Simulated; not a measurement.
# Simulated STM of Cu(531), part 2 of 3

Aim: Tersoff-Hamann images and vacuum spectra of Cu(531).

Plane-wave DFT, PBE-D3(BJ), built-in PAW (the session's first sound run).

So far, work function, upper face (eV): step 2 (relaxing the slab) 4.19.

## Step 3: Band densities for the images

This step: plane-wave DFT, PBE-D3(BJ), built-in PAW; Tersoff-Hamann images.

In the Tersoff-Hamann model the current follows the density of the states between the Fermi level and the bias, at the tip's place. That density is a faint tail, so the mesh is dense, empty bands are added and converged tightly, and narrow windows give the spectrum.

input.yaml

```yaml
crystal:
  lattice:
    - [4.42132899, 0.0, 0.0]
    - [-0.73688816, 4.35948917, 0.0]
    - [0.0, 0.0, 23.1020137191]
  atoms:
    - { symbol: Cu, position: [0.77142857, 0.62857143, 0.3679332938] }
    - { symbol: Cu, position: [0.02857143, 0.17142857, 0.394346635] }
    - { symbol: Cu, position: [0.28571429, 0.71428571, 0.4207599763] }
    - { symbol: Cu, position: [0.540218348, 0.2541797715, 0.4427320327] }
    - { symbol: Cu, position: [0.7980043556, 0.798749964, 0.4702521161] }
    - { symbol: Cu, position: [0.0560323535, 0.3393779987, 0.4972435103] }
    - { symbol: Cu, position: [0.3163069256, 0.8847879272, 0.5226222077] }
    - { symbol: Cu, position: [0.5763491783, 0.4343050694, 0.5499973998] }
    - { symbol: Cu, position: [0.825581601, 0.9703653663, 0.576071802] }
    - { symbol: Cu, position: [0.0844759737, 0.5152029257, 0.5994703644] }
    - { symbol: Cu, position: [0.3376237446, 0.0585144033, 0.6213701862] }
kpoints:
  mp_grid: { grid: [14, 14, 1] }
hamiltonian:
  xc: pbe
  dispersion: d3bj
scf:
  occupations: { method: fermi_dirac, width: 0.05 }
  convergence: { dr2_threshold: 1.0e-09 }
  n_extra_bands: 23
efield:
  axis: 3
  dipole_correction: true
  ramp_position: 0.97
  ramp_width: 0.06
output:
  band_densities:
    - { e_range: [-0.3, 0] }
    - { e_range: [-1.0, 0] }
    - { e_range: [-2.0, 0] }
    - { e_range: [0, 0.3] }
    - { e_range: [0, 1.0] }
    - { e_range: [0, 2.0] }
    - { e_range: [-2.0, -1.8] }
    - { e_range: [-1.8, -1.6] }
    - { e_range: [-1.6, -1.4] }
    - { e_range: [-1.4, -1.2] }
    - { e_range: [-1.2, -1.0] }
    - { e_range: [-1.0, -0.8] }
    - { e_range: [-0.8, -0.6] }
    - { e_range: [-0.6, -0.4] }
    - { e_range: [-0.4, -0.2] }
    - { e_range: [-0.2, 0.0] }
    - { e_range: [0.0, 0.2] }
    - { e_range: [0.2, 0.4] }
    - { e_range: [0.4, 0.6] }
    - { e_range: [0.6, 0.8] }
    - { e_range: [0.8, 1.0] }
    - { e_range: [1.0, 1.2] }
    - { e_range: [1.2, 1.4] }
    - { e_range: [1.4, 1.6] }
    - { e_range: [1.6, 1.8] }
    - { e_range: [1.8, 2.0] }
  band_residual_tolerance: 0.0001
  dos: { projected: true, e_range: [-5, 4] }
  write_potential: true
  write_density: true
  volumetric_format: npy
```

The run is started by

```bash
> dft run input.yaml --threads 4 --pin off --max-ram 6144MiB --backend cpu --events-out ev --progress --plain --runs-dir out
```

Numbers of over 12 decimals in the logs are rounded to 6 here.

What it wrote:

```text
[...]
Crystal: 11 atoms, lattice volume = 445.285 Å³
Basis set: ecut = 420 eV, 8763 PW (Γ)
Bands: 128, of which v1, the nominal top of the filled ones, is band 105 counted from 1 (104 counted from 0)
Symmetry: 1 space group operations
[...]
k-points: 100 of 196 (time reversal used)
[...]
SCF iter   1: F=—  HF=-72877.245682 eV  |F-HF|=—  |Δ(HF+E_count)|=         —  Δρ=2.40e-3  dr2=3.44e-2  ethr=1.77e-3  p=-0.010 e·Å  D=-3.92e-3 V/Å  ΔV_dip=0.09 eV  dr2_dipole=2.30e-3  V_vac-E_F(+/−)=4.22/4.13 eV  ⟨swp⟩=7.5  Hψ=53978  notcnv=0  defer=912
[...]
SCF iter  12: F=-72877.264482 eV  HF=-72877.264482 eV  |F-HF|=3.20e-10  |Δ(HF+E_count)|=   3.71e-9  Δρ=5.14e-7  dr2=7.62e-10  ethr=1.00e-12  p=-0.007 e·Å  D=-2.81e-3 V/Å  ΔV_dip=0.06 eV  dr2_dipole=1.58e-12  V_vac-E_F(+/−)=4.18/4.11 eV  ⟨swp⟩=19.3  Hψ=60788  notcnv=0
SCF 1 converged in 12 iterations: F = -72877.264482 eV  dr2 = 7.62e-10
[...]
WARN: The output density's exchange-correlation potential varies sharply where the density is thin. Do not read a vacuum level from v_tot or v_xc, or from such a field of the output density. On a cell that repeats whose density bears no net charge and no dipole along the vacuum's axis use v_es (v_loc + v_h of the components); under efield.dipole_correction with no amplitude use v_es + v_field, which holds any externa [...]
SCF converged after 12 iterations
Free energy (F): -72877.264482 eV
[...]
Internal energy: -72877.237352 eV  (E = F + TS)
E sigma→0 (E₀):  -72877.250917 eV
Entropy (-TS):   -0.027129 eV (-2.466 meV/atom)
Fermi energy:    1.991457 eV
Dipole field:    D = -0.002811 V/Å  (p = -0.006916 e·Å, saw-weighted, corrected)
Work function:   Φ+ = 4.1791 eV   Φ− = 4.1142 eV
[...]
--- Band table (eV; the first three rows and the last of 100) ---
  k-point 0: bands = [... 101 lower, 0.5771, 1.9792, 2.1000, 3.3375, 3.5005, 3.5127, 4.4055, 4.8183, ... 19 higher]
  k-point 1: bands = [... 101 lower, 0.5875, 1.7383, 2.1012, 3.1957, 3.3168, 3.6191, 4.4391, 4.8394, ... 19 higher]
  k-point 2: bands = [... 101 lower, 0.6247, 1.2257, 2.2122, 2.6495, 3.1066, 3.7609, 4.5367, 4.7302, ... 19 higher]
  k-point 99: bands = [... 101 lower, 0.7721, 0.9502, 0.9840, 1.0169, 1.2486, 2.0310, 2.6309, 2.9232, ... 19 higher]
--- Band densities, each state counted as filled ---
  window                                       electrons  max residual (eV)  cut levels
  e_range: [-0.3, 0]                            1.061224             1.3e-6           0
  e_range: [-1, 0]                              3.438776             1.4e-6           0
  e_range: [-2, 0]                             35.030612             1.4e-6           0
  e_range: [0, 0.3]                             1.336735             3.9e-5           0
  e_range: [0, 1]                               3.846939             3.9e-5           0
  e_range: [0, 2]                               7.459184             5.0e-5           0
  e_range: [-2, -1.8]                           8.806122             1.1e-6           0
  e_range: [-1.8, -1.6]                        11.214286             9.8e-7           0
  e_range: [-1.6, -1.4]                         8.979592             1.1e-6           0
  e_range: [-1.4, -1.2]                         1.591837             1.2e-6           0
  e_range: [-1.2, -1]                           1.000000             1.1e-6           0
  e_range: [-1, -0.8]                           0.683673             1.3e-6           0
  e_range: [-0.8, -0.6]                         0.867347             1.4e-6           0
  e_range: [-0.6, -0.4]                         0.602041             1.3e-6           0
  e_range: [-0.4, -0.2]                         0.755102             1.3e-6           0
  e_range: [-0.2, 0]                            0.530612             1.3e-6           0
  e_range: [0, 0.2]                             0.928571             3.6e-5           0
  e_range: [0.2, 0.4]                           0.673469             3.9e-5           0
  e_range: [0.4, 0.6]                           0.857143             3.7e-5           0
  e_range: [0.6, 0.8]                           0.846939             2.8e-5           0
  e_range: [0.8, 1]                             0.540816             2.5e-5           0
  e_range: [1, 1.2]                             0.806122             4.9e-5           0
  e_range: [1.2, 1.4]                           0.561224             4.9e-5           0
  e_range: [1.4, 1.6]                           0.928571             2.0e-5           0
  e_range: [1.6, 1.8]                           0.642857             5.0e-5           0
  e_range: [1.8, 2]                             0.673469             1.8e-5           0
```

Run time: 5.3 min. Hardware: 4 threads of Arm Neoverse V2, shared host; peak memory 5.4 GiB; 21 min of CPU time.

Numbers from this step:

```yaml
energy_at_zero_smearing: -72877.2509 eV
work_function_upper_face: 4.179 eV
work_function_lower_face: 4.114 eV
dipole_along_the_normal: -0.006916 e·Å
decay_constant_at_minus_0p3_v: 1.190 Å⁻¹
decay_constant_at_minus_1_v: 1.228 Å⁻¹
decay_constant_at_minus_2_v: 1.248 Å⁻¹
decay_constant_at_plus_0p3_v: 1.021 Å⁻¹
decay_constant_at_plus_1_v: 1.017 Å⁻¹
decay_constant_at_plus_2_v: 1.018 Å⁻¹
step_between_the_vacuum_levels: 0.06495 eV
```

Tip height over the top atom over a1 and a2. Constant current at the density 4.560e-05 e/Å^3, sample bias +0.3 V.

Values in Å, 12 rows by 16 columns, each cell a mean:
```
3.54 3.58 3.60 3.62 3.62 3.62 3.60 3.57 3.53 3.50 3.46 3.44 3.43 3.44 3.47 3.51
3.52 3.56 3.58 3.59 3.59 3.58 3.56 3.53 3.50 3.46 3.43 3.41 3.40 3.42 3.45 3.49
3.50 3.52 3.55 3.56 3.55 3.54 3.52 3.49 3.45 3.41 3.38 3.37 3.37 3.39 3.42 3.46
3.47 3.50 3.51 3.52 3.52 3.51 3.48 3.45 3.41 3.38 3.35 3.34 3.35 3.37 3.40 3.44
3.45 3.48 3.49 3.50 3.50 3.48 3.46 3.43 3.39 3.36 3.34 3.33 3.34 3.36 3.39 3.42
3.45 3.47 3.49 3.50 3.50 3.48 3.46 3.44 3.41 3.38 3.35 3.34 3.35 3.36 3.39 3.42
3.46 3.49 3.50 3.52 3.52 3.51 3.49 3.47 3.44 3.41 3.39 3.37 3.37 3.38 3.41 3.43
3.48 3.51 3.53 3.55 3.55 3.55 3.53 3.51 3.48 3.45 3.43 3.41 3.40 3.41 3.43 3.45
3.51 3.54 3.57 3.58 3.59 3.59 3.58 3.56 3.53 3.50 3.47 3.44 3.43 3.44 3.45 3.48
3.54 3.57 3.59 3.61 3.62 3.62 3.61 3.59 3.56 3.52 3.49 3.46 3.45 3.46 3.47 3.50
3.55 3.59 3.61 3.63 3.64 3.64 3.62 3.60 3.57 3.53 3.50 3.47 3.46 3.46 3.48 3.52
3.55 3.59 3.62 3.63 3.64 3.64 3.62 3.60 3.56 3.52 3.49 3.46 3.45 3.46 3.48 3.52
```
Columns: a1 from 0 to 0.967; rows upwards: a2 from 0 to 0.967.

Tip height over the top atom over a1 and a2. Constant current at the density 1.670e-04 e/Å^3, sample bias +1 V.

Ten even steps from '0' (3.26 Å) to '9' (3.68 Å), each cell a mean:
```
678889999999887765544333334456
677888999988877655443333334455
667788888888776554332222233445
566777888777665543322111223345
556677777776655433211111122344
455666666665544322110000112234
445566666655443321100000011233
445555555554433221000000011223
344555555554433211000000011223
344555555554433221100000011223
344555555554443321110000011223
444555566555544332211111112233
445556666666554433222111122233
455666677766665544332222222334
556677777777766554433322233344
566777888888777665443333333445
667788888888887766544433334455
677888999999888776554443344455
677889999999988776654444444556
778899999999988776655444444556
778899999999988776554444444556
778899999999988766554433344556
```
Columns: a1 from 0 to 0.967; rows upwards: a2 from 0 to 0.967.

Tip height over the top atom over a1 and a2. Constant current at the density 3.070e-04 e/Å^3, sample bias +2 V.

Ten even steps from '_' (3.22 Å) to '@' (3.69 Å), each cell a mean:
```
####%%%%@@@@@@@@@@@@@@@@%%%%####**++++==----------====++++**
####%%%%%%@@@@@@@@@@@@%%%%####**++++==--------------==++++**
**####%%%%%%@@@@@@%%%%%%####****++====--::::::::----====++**
**######%%%%%%%%%%%%%%####****++==----::::::::::::----==++++
****######%%%%%%%%######****++====--::::........::::--====++
++****################****++====--::::....__......::----==++
++******##########******++++==--::::..__________....::--====
++++******######******++++====--::....__________....::----==
==++++****************++++==----::..______________..::::--==
==++++****************++++==----::....____________..::::--==
==++++****************++++====--::::..____________..::::--==
==++********######******++++==----::....________....::----==
++++******############****++++==----::............::::----==
++++****################****++++==----::::........::::--====
++****####%%%%%%%%%%%%####****++++==----::::::::::::----==++
****####%%%%%%%%%%%%%%%%####****++++==----::::::::----====++
**####%%%%%%@@@@@@@@%%%%%%####****++====--------------==++++
**####%%%%@@@@@@@@@@@@@@%%%%####**++++====----------====++**
**##%%%%@@@@@@@@@@@@@@@@%%%%%%##****++======------====++++**
####%%%%@@@@@@@@@@@@@@@@@@%%%%##****++++====------====++++**
####%%%%@@@@@@@@@@@@@@@@@@%%%%##****++++====------====++++**
####%%%%@@@@@@@@@@@@@@@@%%%%####****++====--------====++++**
```
Columns: a1 from 0 to 0.967; rows upwards: a2 from 0 to 0.967.

Tip height over the top atom over a1 and a2. Constant current at the density 2.151e-05 e/Å^3, sample bias -1 V.

Ten even steps from '_' (3.35 Å) to '@' (3.63 Å), each cell a mean:
```
****##%%%%@@@@@@@@@@@@@@@@%%%%##****++====------------====++
****##%%%%@@@@@@@@@@@@@@%%%%####**++====----::::::----====++
****####%%%%@@@@@@@@%%%%%%####**++====----::::::::::----==++
++**######%%%%%%%%%%%%####****++====--::::......::::----==++
++****######%%%%########**++++==----::::..........::::--====
++++****##########******++++==--::::....______......::----==
==++++**************++++====--::::..____________....::----==
==++++++********++++++====--::::..______________....::::--==
====++++++++++++++++====--::::....______________....::::--==
====++++++++++++++====----::::....______________....::::----
======++++++++++======----::::......__________......::::----
======++++++++++++======----::::::................::::------
====++++++++++++++++++====------::::::..........::::::----==
====++++++++++**++++++++++======----::::::::::::::::------==
==++++++******************++++++====--------::::::------====
++++++******############******++++++====----------------====
++++****########%%%%%%########****++++======----------======
++****####%%%%%%%%%%%%%%%%%%####****++++======--------====++
++**####%%%%%%@@@@@@@@@@%%%%%%####****++++====------======++
****####%%%%@@@@@@@@@@@@@@%%%%%%##****++++====------======++
****##%%%%@@@@@@@@@@@@@@@@@@%%%%##****++======------======++
****##%%%%@@@@@@@@@@@@@@@@@@%%####**++++====----------====++
```
Columns: a1 from 0 to 0.967; rows upwards: a2 from 0 to 0.967.

Density over a1 and a2. Constant height 3.5 Å over the top atom, sample bias +2 V.

Ten even steps from '0' (1.87 × 1e-4 e/Å³) to '9' (4.62 × 1e-4 e/Å³), each cell a mean:
```
567789999988776544322222223345
567788898887765543322111222344
556778888877655433221111122334
456677777766554332211111112234
455667777665543322110001112233
445566666655433221100000011223
344555665554432211000000011223
344555555544332211000000001123
334455555444332110000000001122
334455555444332110000000001122
334455555544332211000000001122
334455555554433221100000001122
344555566555443321110000011122
344556666665544322111000111223
445566777766654432211111112223
455667777777665443222111112233
456677888887766543322211122334
556778899988776554332222222334
567788999998876654332222223344
567889999999877654433222223345
567889999999877654432222223345
567889999998876654332222223345
```
Columns: a1 from 0 to 0.967; rows upwards: a2 from 0 to 0.967.

Table of local density of states 4 A over the top atom by energy, zero at the Fermi level; values in e/(Å³ eV):

```tsv
energy (eV)	mean over the cell	over Cu (atom 11)
-1.90	5.0e-6	6.4e-6
-1.70	6.2e-6	9.7e-6
-1.50	7.2e-6	1.2e-5
-1.30	1.7e-5	2.4e-5
-1.10	9.2e-6	1.4e-5
-0.90	6.2e-6	9.7e-6
-0.70	6.9e-6	7.7e-6
-0.50	4.9e-6	6.0e-6
-0.30	7.8e-6	1.0e-5
-0.10	5.9e-6	7.2e-6
0.10	4.8e-5	6.1e-5
0.30	5.3e-5	6.5e-5
0.50	8.4e-5	1.1e-4
0.70	5.8e-5	8.0e-5
0.90	6.1e-5	9.5e-5
1.10	5.7e-5	8.5e-5
1.30	4.2e-5	5.7e-5
1.50	7.1e-5	9.4e-5
1.70	4.0e-5	5.2e-5
1.90	4.3e-5	6.5e-5
```

States from 0 to 1 eV. Table of planar mean of the window's density by height over the top atom:

```tsv
height over the top atom (Å)	planar mean of the window's density (e/Å³)
1.50	0.00678
1.75	0.00449
2.00	0.00290
2.25	0.00185
2.50	0.00116
2.75	7.2e-4
3.00	4.5e-4
3.25	2.7e-4
3.50	1.7e-4
3.75	1.0e-4
4.00	6.1e-5
4.25	3.6e-5
4.50	2.2e-5
4.75	1.3e-5
5.00	7.7e-6
5.25	4.6e-6
5.50	2.7e-6
5.75	1.6e-6
6.00	9.4e-7
6.25	5.6e-7
6.50	3.3e-7
6.75	1.9e-7
7.00	1.1e-7
```

Projected DOS per atom over height of the atomic layer and energy from the Fermi level. Layers: Cu Cu Cu Cu Cu Cu Cu Cu Cu Cu Cu from below.

Ten even steps from '0' (0.04 states/eV) to '9' (6.51 states/eV), each cell a mean:
```
00000000000
00000000000
00000000000
00000000000
00000000000
00000000000
00000000000
00000000000
00000000000
00000000000
00000000000
00000000000
10000000001
97544544578
86554545578
66544444565
55555545544
34554445544
12333234322
01234343211
01123232110
00112221100
```
Columns: height of the atomic layer (Å) from 8.5 to 14.4 (not evenly spaced); rows upwards: energy from the Fermi level (eV) from -4.97 to 3.92.

Band density in the cb plane at fractional x = 0.056, with atoms of Cu within 0.2 Å of it.

Ten steps, logarithmic in the rise over the least value, from '0' (0.00 Å⁻³) to '9' (0.12 Å⁻³), each cell a mean:
```
00000000000123344333333333333333321000000000
00000000001123333333333333333333221000000000
00000000001123333333333333333433321000000000
00000000001123333333333333334443321000000000
00000000001123333333333332236754321000000000
00000000001123333333334432238974321000000000
00000000000123333332347743237864321000000000
00000000000123344332369953234544321000000000
00000000000123467522358843233333221000000000
00000000000123589722334433233333221000000000
00000000000123468632333333333333221000000000
00000000000123445433333333333333321000000000
```
Columns run along c (16.0 Å, from fractional 0.15 to 0.84 of the cell), rows up along b (4.4 Å). Atoms in or near the plane, at fractional coordinates: Cu at (0.39, 0.17), Cu at (0.50, 0.34), Cu at (0.60, 0.52).

Band density in the cb plane at fractional x = 0.056, with atoms of Cu within 0.2 Å of it.

Ten steps, logarithmic in the rise over the least value, from '0' (0.00 Å⁻³) to '9' (0.47 Å⁻³), each cell a mean:
```
00000000000112333322222222222232211000000000
00000000000122222222222222222232211000000000
00000000000122222222222222223332211000000000
00000000000122222222222222223433211000000000
00000000000122222222222222236753211000000000
00000000000112222222223322138974321000000000
00000000000112233222247642137864311000000000
00000000000112334322369952224433211000000000
00000000000123467522358842223332211000000000
00000000000123489721234432222222211000000000
00000000000123468621222222222222211000000000
00000000000122344322222222222233211000000000
```
Columns run along c (16.0 Å, from fractional 0.15 to 0.84 of the cell), rows up along b (4.4 Å). Atoms in or near the plane, at fractional coordinates: Cu at (0.39, 0.17), Cu at (0.50, 0.34), Cu at (0.60, 0.52).

Band density in the cb plane at fractional x = 0.056, with atoms of Cu within 0.2 Å of it.

Ten steps, logarithmic in the rise over the least value, from '0' (0.00 × 1e0 Å⁻³) to '9' (8.29 × 1e0 Å⁻³), each cell a mean:
```
00000000000000011000000000000000000000000000
00000000000000000000000000000000000000000000
00000000000000000000000000000000000000000000
00000000000000000110000000012321000000000000
00000000000000000000000000036752100000000000
00000000000000000000012210148973100000000000
00000000000000000000146630037862100000000000
00000000000000123200259851013421000000000000
00000000000001367520157741001110000000000000
00000000000001489730023310000000000000000000
00000000000001368620000000000000000000000000
00000000000000134210000000010000000000000000
```
Columns run along c (16.0 Å, from fractional 0.15 to 0.84 of the cell), rows up along b (4.4 Å). Atoms in or near the plane, at fractional coordinates: Cu at (0.39, 0.17), Cu at (0.50, 0.34), Cu at (0.60, 0.52).

By hand: a state at energy E under a flat barrier decays with κ = 0.512 √(barrier in eV) Å⁻¹. For the window at +0.3 V the mean barrier is 4.18 − (+0.15) = 4.03 eV, so κ = 1.03 Å⁻¹ for states at the zone centre; the fit gives 1.02 Å⁻¹. The two agree.

Over the biases and setpoints the corrugation runs from 0.27 to 0.47 Å.

[end of part 2 of 3]

[Logs are printed without paths, hosts, clocks, repeated set-up lines and the standing remarks that a program may print on its own settings, such as how far it seeks lower states.]

[Hosts, paths, dates, database ids (printed as entryN), source tags and the programs' standing remarks are cut or masked in the printed files.]
